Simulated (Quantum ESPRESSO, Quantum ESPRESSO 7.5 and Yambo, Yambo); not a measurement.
## Quasiparticle gap of SrI2 (1T monolayer) in Yambo

Wanted: ground state, empty states, screening and self-energy for SrI2 (1T monolayer).

Calculated with Quantum ESPRESSO 7.5 and Yambo 5.3.0; PBE and many-body steps on it, plane waves.

**1. Set-up**

The cell holds 3 atoms: 1 Sr and 2 I. Its edges and angles: a = 4.831 Å, b = 4.831 Å, c = 17.000 Å, α = 90.0°, β = 90.0°, γ = 120.0°. Vacuum lies along c.

The structure was relaxed with PBE. The runs that relaxed it are not among those shown. Spin-orbit coupling is left out unless a step names it.

**2. Ground state**

This step: Quantum ESPRESSO 7.5; DFT, PBE, plane waves, norm-conserving pseudopotentials.

The ground-state density comes first.

Contents of pw.in:

```
&control
  calculation = 'scf'
  prefix = 'x'
  outdir = 'o'
  pseudo_dir = 'pseudo'
/
&system
  ibrav = 0
  nat = 3
  ntyp = 2
  ecutwfc = 76.0
  nbnd = 35
  force_symmorphic = .true.
/
&electrons
  conv_thr = 1e-10
  electron_maxstep = 80
  mixing_beta = 0.5
/
ATOMIC_SPECIES
  Sr 87.62 Sr.upf
  I 126.9 I.upf
CELL_PARAMETERS angstrom
  4.8309600415 0.0000000001 0.0000000000
  -2.4154800209 4.1837341205 0.0000000000
  0.0000000000 0.0000000000 17.0000000000
ATOMIC_POSITIONS crystal
  Sr 0.0000000000 0.0000000000 0.5000000000
  I 0.3333333333 0.6666666667 0.6055502294
  I 0.6666666667 0.3333333333 0.3944497706
K_POINTS automatic
  9 9 1 0 0 0
```

The run is started by

```bash
$ OMP_NUM_THREADS=1 mpirun -n 4 pw.x -nk 4 -in pw.in > pw.out
```

What it wrote:

```text
Program PWSCF v.7.5 starts

     This program is part of the open-source Quantum ESPRESSO suite
     for quantum simulation of materials; please cite
         "P. Giannozzi et al., J. Phys.:Condens. Matter 21 395502 (2009);
         "P. Giannozzi et al., J. Phys.:Condens. Matter 29 465901 (2017);
         "P. Giannozzi et al., J. Chem. Phys. 152 154105 (2020);
     in publications or presentations arising from this work. More details at
     Message from routine setup:
     using ibrav=0 with symmetry is DISCOURAGED, use correct ibrav instead

     G-vector sticks info

     bravais-lattice index     =            0
     lattice parameter (alat)  =       9.1292  a.u.
     unit-cell volume          =    2318.6919 (a.u.)^3
     number of atoms/cell      =            3
     number of atomic types    =            2
     number of electrons       =        60.00
     number of Kohn-Sham states=           35
     kinetic-energy cutoff     =      76.0000  Ry
     charge density cutoff     =     304.0000  Ry
     scf convergence threshold =      1.0E-10
     mixing beta               =       0.5000
     number of iterations used =            8  plain     mixing
     Exchange-correlation= PBE
                           (   1   4   3   4   0   0   0)

     celldm(1)=   9.129191  celldm(2)=   0.000000  celldm(3)=   0.000000
     celldm(4)=   0.000000  celldm(5)=   0.000000  celldm(6)=   0.000000

     crystal axes: (cart. coord. in units of alat)
               a(1) = (   1.000000   0.000000   0.000000 )
               a(2) = (  -0.500000   0.866025   0.000000 )
               a(3) = (   0.000000   0.000000   3.518969 )

     reciprocal axes: (cart. coord. in units 2 pi/alat)
               b(1) = (  1.000000  0.577350 -0.000000 )
               b(2) = ( -0.000000  1.154701  0.000000 )
               b(3) = (  0.000000 -0.000000  0.284174 )
     Pseudo is Norm-conserving + core correction, Zval = 10.0
     Generated using ONCVPSP code by D. R. Hamann
     Using radial grid of 1834 points,  6 beta functions with:
     Pseudo is Norm-conserving + core correction, Zval = 25.0
     Generated using ONCVPSP code by D. R. Hamann
     Using radial grid of 1188 points,  8 beta functions with:
     Sr               10.00    87.62000     Sr( 1.00)
     I                25.00   126.90000     I ( 1.00)

     12 Sym. Ops., with inversion, found

   Cartesian axes

     site n.     atom                  positions (alat units)
         1        Sr     tau(   1) = (   0.0000000   0.0000000   1.7594846  )
         2        I      tau(   2) = (  -0.0000000   0.5773503   2.1309127  )
         3        I      tau(   3) = (   0.5000000   0.2886751   1.3880566  )

     number of k points=    12
                       cart. coord. in units 2pi/alat
        k(    1) = (   0.0000000   0.0000000   0.0000000), wk =   0.0246914
        k(    2) = (  -0.0000000   0.1283001   0.0000000), wk =   0.1481481
        k(    3) = (  -0.0000000   0.2566001   0.0000000), wk =   0.1481481
        k(    4) = (  -0.0000000   0.3849002   0.0000000), wk =   0.1481481
        k(    5) = (  -0.0000000   0.5132002   0.0000000), wk =   0.1481481
        k(    6) = (   0.1111111   0.1924501   0.0000000), wk =   0.1481481
        k(    7) = (   0.1111111   0.3207501   0.0000000), wk =   0.2962963
        k(    8) = (   0.1111111   0.4490502   0.0000000), wk =   0.2962963
        k(    9) = (   0.1111111   0.5773503   0.0000000), wk =   0.1481481
        k(   10) = (   0.2222222   0.3849002   0.0000000), wk =   0.1481481
        k(   11) = (   0.2222222   0.5132002   0.0000000), wk =   0.2962963
        k(   12) = (   0.3333333   0.5773503   0.0000000), wk =   0.0493827

     Dense  grid:   207593 G-vectors     FFT dimensions: (  54,  54, 180)

     Initial potential from superposition of free atoms

     starting charge      59.9915, renormalised to      60.0000
     Starting wfcs are   31 randomized atomic wfcs +    4 random wfcs

     per-process dynamical memory:   177.1 Mb

     Self-consistent Calculation

     iteration #  1     ecut=    76.00 Ry     beta= 0.50

     Threshold (ethr) on eigenvalues was too large:
     Diagonalizing with lowered threshold

     total energy              =   -1319.50571530 Ry
     estimated scf accuracy    <       0.03992419 Ry

     iteration #  2     ecut=    76.00 Ry     beta= 0.50

     total energy              =   -1319.51054146 Ry
     estimated scf accuracy    <       0.00489797 Ry

     iteration #  3     ecut=    76.00 Ry     beta= 0.50

     total energy              =   -1319.51143809 Ry
     estimated scf accuracy    <       0.00079487 Ry

     iteration #  4     ecut=    76.00 Ry     beta= 0.50

     total energy              =   -1319.51165304 Ry
     estimated scf accuracy    <       0.00011397 Ry

     iteration #  5     ecut=    76.00 Ry     beta= 0.50

     total energy              =   -1319.51167500 Ry
     estimated scf accuracy    <       0.00000681 Ry

     iteration #  6     ecut=    76.00 Ry     beta= 0.50

     total energy              =   -1319.51167732 Ry
     estimated scf accuracy    <       0.00000057 Ry

     iteration #  7     ecut=    76.00 Ry     beta= 0.50

     total energy              =   -1319.51167756 Ry
     estimated scf accuracy    <       0.00000022 Ry

     iteration #  8     ecut=    76.00 Ry     beta= 0.50

     total energy              =   -1319.51167761 Ry
     estimated scf accuracy    <          4.4E-09 Ry

     iteration #  9     ecut=    76.00 Ry     beta= 0.50

     total energy              =   -1319.51167762 Ry
     estimated scf accuracy    <          4.4E-10 Ry

     iteration # 10     ecut=    76.00 Ry     beta= 0.50

     total energy              =   -1319.51167762 Ry
     estimated scf accuracy    <          6.1E-10 Ry

     iteration # 11     ecut=    76.00 Ry     beta= 0.50

     End of self-consistent calculation

          k = 0.0000 0.0000 0.0000 ( 26021 PWs)   bands (ev):

  -176.1014-176.1013-122.9623-122.9623-122.9623-122.9623-122.9545-122.9544
   -45.3644 -45.3644 -45.3638 -45.3638 -45.3591 -45.3551 -45.3551 -45.3550
   -45.3550 -45.3475 -36.3448 -18.3923 -18.3190 -18.3190 -13.2524 -12.9761
    -3.9554  -3.1720  -3.1720  -2.6611  -2.5500  -2.5500   1.9864   2.6253
     2.6253   3.0354   3.1090

          k =-0.0000 0.1283 0.0000 ( 25980 PWs)   bands (ev):

  -176.1013-176.1013-122.9623-122.9623-122.9623-122.9623-122.9544-122.9544
   -45.3654 -45.3652 -45.3631 -45.3603 -45.3540 -45.3533 -45.3522 -45.3501
   -45.3479 -45.3466 -36.3446 -18.3887 -18.3294 -18.3206 -13.2231 -12.9814
    -3.9130  -3.3002  -3.1668  -2.7434  -2.6030  -2.5953   2.2342   2.5392
     2.7615   3.0453   3.1483

          k =-0.0000 0.2566 0.0000 ( 25956 PWs)   bands (ev):

  -176.1013-176.1013-122.9623-122.9623-122.9623-122.9623-122.9544-122.9544
   -45.3671 -45.3612 -45.3588 -45.3552 -45.3543 -45.3526 -45.3509 -45.3479
   -45.3476 -45.3453 -36.3439 -18.3800 -18.3546 -18.3248 -13.1498 -12.9933
    -3.8450  -3.5054  -3.1527  -3.0939  -2.7314  -2.5772   2.1538   3.0264
     3.1130   3.1556   3.3368

          k =-0.0000 0.3849 0.0000 ( 25944 PWs)   bands (ev):

     [... further k-points ...]

     highest occupied, lowest unoccupied level (ev):    -2.5500    1.8207

!    total energy              =   -1319.51167762 Ry
     estimated scf accuracy    <          3.6E-11 Ry

     The total energy is the sum of the following terms:
     one-electron contribution =   -2553.88365374 Ry
     hartree contribution      =    1222.42435575 Ry
     xc contribution           =    -175.39993108 Ry
     ewald contribution        =     187.34755145 Ry

     convergence has been achieved in  11 iterations

     XML data file, charge density, pseudopotentials, collected wavefunctions

=------------------------------------------------------------------------------=
   JOB DONE.
=------------------------------------------------------------------------------=
```

Wall time 78 s (4 MPI ranks of Arm Neoverse V1, shared host); peak memory 1.1 GiB.

Numbers from this step:

* total energy: -17952.8710 eV
* gap: 4.371 eV
* k of the valence top: 0, 0, 0
* k of the conduction bottom: 0, 0.4444, 0
* least direct gap: 4.536 eV

The gap is indirect, with the least direct gap 0.17 eV higher.

**3. Bands along the symmetry lines**

Levels along a band path, at the cheap level, show where the edges lie and whether the meshes to come will hold them.

Contents of pw.in:

```
&control
  calculation = 'bands'
  prefix = 'x'
  outdir = 'o'
  pseudo_dir = 'pseudo'
/
&system
  ibrav = 0
  nat = 3
  ntyp = 2
  ecutwfc = 76.0
  nbnd = 36
  force_symmorphic = .true.
/
&electrons
  conv_thr = 1e-9
  electron_maxstep = 80
  diago_full_acc = .true.
  diago_thr_init = 5e-6
/
ATOMIC_SPECIES
  Sr 87.62 Sr.upf
  I 126.9 I.upf
CELL_PARAMETERS angstrom
  4.8309600415 0.0000000001 0.0000000000
  -2.4154800209 4.1837341205 0.0000000000
  0.0000000000 0.0000000000 17.0000000000
ATOMIC_POSITIONS crystal
  Sr 0.0000000000 0.0000000000 0.5000000000
  I 0.3333333333 0.6666666667 0.6055502294
  I 0.6666666667 0.3333333333 0.3944497706
K_POINTS crystal
  25
  0.00000000 0.00000000 0.00000000 1
  0.06250000 0.00000000 0.00000000 1
  0.12500000 0.00000000 0.00000000 1
  0.18750000 0.00000000 0.00000000 1
  0.25000000 0.00000000 0.00000000 1
  0.31250000 0.00000000 0.00000000 1
  0.37500000 0.00000000 0.00000000 1
  0.43750000 0.00000000 0.00000000 1
  0.50000000 0.00000000 0.00000000 1
  0.47916667 0.04166667 0.00000000 1
  0.45833333 0.08333333 0.00000000 1
  0.43750000 0.12500000 0.00000000 1
  0.41666666 0.16666666 0.00000000 1
  0.39583333 0.20833333 0.00000000 1
  0.37500000 0.25000000 0.00000000 1
  0.35416666 0.29166666 0.00000000 1
  0.33333333 0.33333333 0.00000000 1
  0.29166666 0.29166666 0.00000000 1
  0.25000000 0.25000000 0.00000000 1
  0.20833333 0.20833333 0.00000000 1
  0.16666666 0.16666666 0.00000000 1
  0.12500000 0.12500000 0.00000000 1
  0.08333333 0.08333333 0.00000000 1
  0.04166667 0.04166667 0.00000000 1
  0.00000000 0.00000000 0.00000000 1
```

What it wrote:

```text
[banner, memory and clock lines left out]
Program PWSCF v.7.5 starts

     Atomic positions and unit cell read from directory:
     o/x.save/

     Message from routine setup:
     using ibrav=0 with symmetry is DISCOURAGED, use correct ibrav instead

     G-vector sticks info

     bravais-lattice index     =            0
     lattice parameter (alat)  =       9.1292  a.u.
     unit-cell volume          =    2318.6919 (a.u.)^3
     number of atoms/cell      =            3
     number of atomic types    =            2
     number of electrons       =        60.00
     number of Kohn-Sham states=           36
     kinetic-energy cutoff     =      76.0000  Ry
     charge density cutoff     =     304.0000  Ry
     Exchange-correlation= PBE
                           (   1   4   3   4   0   0   0)

     celldm(1)=   9.129191  celldm(2)=   0.000000  celldm(3)=   0.000000
     celldm(4)=   0.000000  celldm(5)=   0.000000  celldm(6)=   0.000000

     crystal axes: (cart. coord. in units of alat)
               a(1) = (   1.000000   0.000000   0.000000 )
               a(2) = (  -0.500000   0.866025   0.000000 )
               a(3) = (   0.000000   0.000000   3.518969 )

     reciprocal axes: (cart. coord. in units 2 pi/alat)
               b(1) = (  1.000000  0.577350 -0.000000 )
               b(2) = ( -0.000000  1.154701  0.000000 )
               b(3) = (  0.000000 -0.000000  0.284174 )
     Pseudo is Norm-conserving + core correction, Zval = 10.0
     Generated using ONCVPSP code by D. R. Hamann
     Using radial grid of 1834 points,  6 beta functions with:
     Pseudo is Norm-conserving + core correction, Zval = 25.0
     Generated using ONCVPSP code by D. R. Hamann
     Using radial grid of 1188 points,  8 beta functions with:
     Sr               10.00    87.62000     Sr( 1.00)
     I                25.00   126.90000     I ( 1.00)

     12 Sym. Ops., with inversion, found

   Cartesian axes

     site n.     atom                  positions (alat units)
         1        Sr     tau(   1) = (   0.0000000   0.0000000   1.7594846  )
         2        I      tau(   2) = (  -0.0000000   0.5773503   2.1309127  )
         3        I      tau(   3) = (   0.5000000   0.2886751   1.3880566  )

     number of k points=    25
                       cart. coord. in units 2pi/alat
        k(    1) = (   0.0000000   0.0000000   0.0000000), wk =   0.0800000
        k(    2) = (   0.0625000   0.0360844   0.0000000), wk =   0.0800000
        k(    3) = (   0.1250000   0.0721688   0.0000000), wk =   0.0800000
[...]
[... 13 further rows ...]
        k(   24) = (   0.0416667   0.0721688   0.0000000), wk =   0.0800000
        k(   25) = (   0.0000000   0.0000000   0.0000000), wk =   0.0800000

     Dense  grid:   207593 G-vectors     FFT dimensions: (  54,  54, 180)

     The potential is recalculated from file :
     o/x.save/charge-density

     Starting wfcs are   31 randomized atomic wfcs +    5 random wfcs

     Band Structure Calculation

     End of band structure calculation

          k = 0.0000 0.0000 0.0000 ( 26021 PWs)   bands (ev):

  -176.1014-176.1013-122.9623-122.9623-122.9623-122.9623-122.9545-122.9544
   -45.3644 -45.3644 -45.3638 -45.3638 -45.3591 -45.3551 -45.3551 -45.3550
   -45.3550 -45.3475 -36.3449 -18.3924 -18.3190 -18.3190 -13.2524 -12.9761
    -3.9554  -3.1720  -3.1720  -2.6611  -2.5500  -2.5500   1.9863   2.6253
     2.6253   3.0354   3.1090   4.0232

          k = 0.0625 0.0361 0.0000 ( 25984 PWs)   bands (ev):

  -176.1013-176.1013-122.9623-122.9623-122.9623-122.9623-122.9544-122.9544
[...]
2.6696   3.0389   3.1286   4.0237

          k = 0.1250 0.0722 0.0000 ( 25980 PWs)   bands (ev):

  -176.1013-176.1013-122.9623-122.9623-122.9623-122.9623-122.9544-122.9544
[...]
2.7959   3.0483   3.1558   4.0345

[...]
k = 0.0417 0.0722 0.0000 ( 25979 PWs)   bands (ev):

  -176.1013-176.1013-122.9623-122.9623-122.9623-122.9623-122.9544-122.9544
[...]
2.6856   3.0414   3.1317   4.0224

          k = 0.0000 0.0000 0.0000 ( 26021 PWs)   bands (ev):

  -176.1014-176.1013-122.9623-122.9623-122.9623-122.9623-122.9545-122.9544
[...]
-45.3550 -45.3475 -36.3449 -18.3924 -18.3190 -18.3190 -13.2524 -12.9761
    -3.9554  -3.1720  -3.1720  -2.6611  -2.5500  -2.5500   1.9863   2.6253
     2.6253   3.0354   3.1091   4.0231

     XML data file, pseudopotentials, collected wavefunctions
```

Elapsed: 45 s, on 4 MPI ranks; peak memory 0.83 GiB.

This step gave:

```
gap                        : 4.355 eV
k of the valence top       : 0, 0, 0
k of the conduction bottom : 0.5, 0, 0
least direct gap           : 4.536 eV
```

The gap is 4.355 eV, −0.016 eV from the run before at this level.

The electronic bands at the labelled points (eV, zero at the top of the highest filled band):

```
  point  band 27  band 28  band 29  band 30  band 31  band 32  band 33  band 34
      Γ    -0.62    -0.11     0.00     0.00     4.54     5.18     5.18     5.59
halfway    -0.60    -0.60    -0.22    -0.05     4.65     5.66     5.77     5.78
      M    -0.55    -0.45    -0.44    -0.39     4.35     5.95     6.14     6.50
halfway    -0.73    -0.58    -0.42    -0.41     4.75     5.91     5.94     6.69
      K    -1.08    -0.58    -0.44    -0.44     5.44     5.62     5.62     6.85
halfway    -0.66    -0.64    -0.32    -0.07     4.97     5.20     5.84     6.08
      Γ    -0.62    -0.11     0.00     0.00     4.54     5.18     5.18     5.59
```

(Continued in part 2 of 3.)

[Paths, hosts, dates, memory and timing lines, banners, echoed tables and standing remarks are left out of the program output.]

[Logs are printed without paths, hosts, clocks, repeated set-up lines and the standing remarks that a program may print on its own settings, such as how far it seeks lower states.]

[Runs of the session that timed out or met a known fault of the program may be left out.]

[Hosts, paths, dates, database ids (printed as entryN), source tags and the programs' standing remarks are cut or masked in the printed files.]
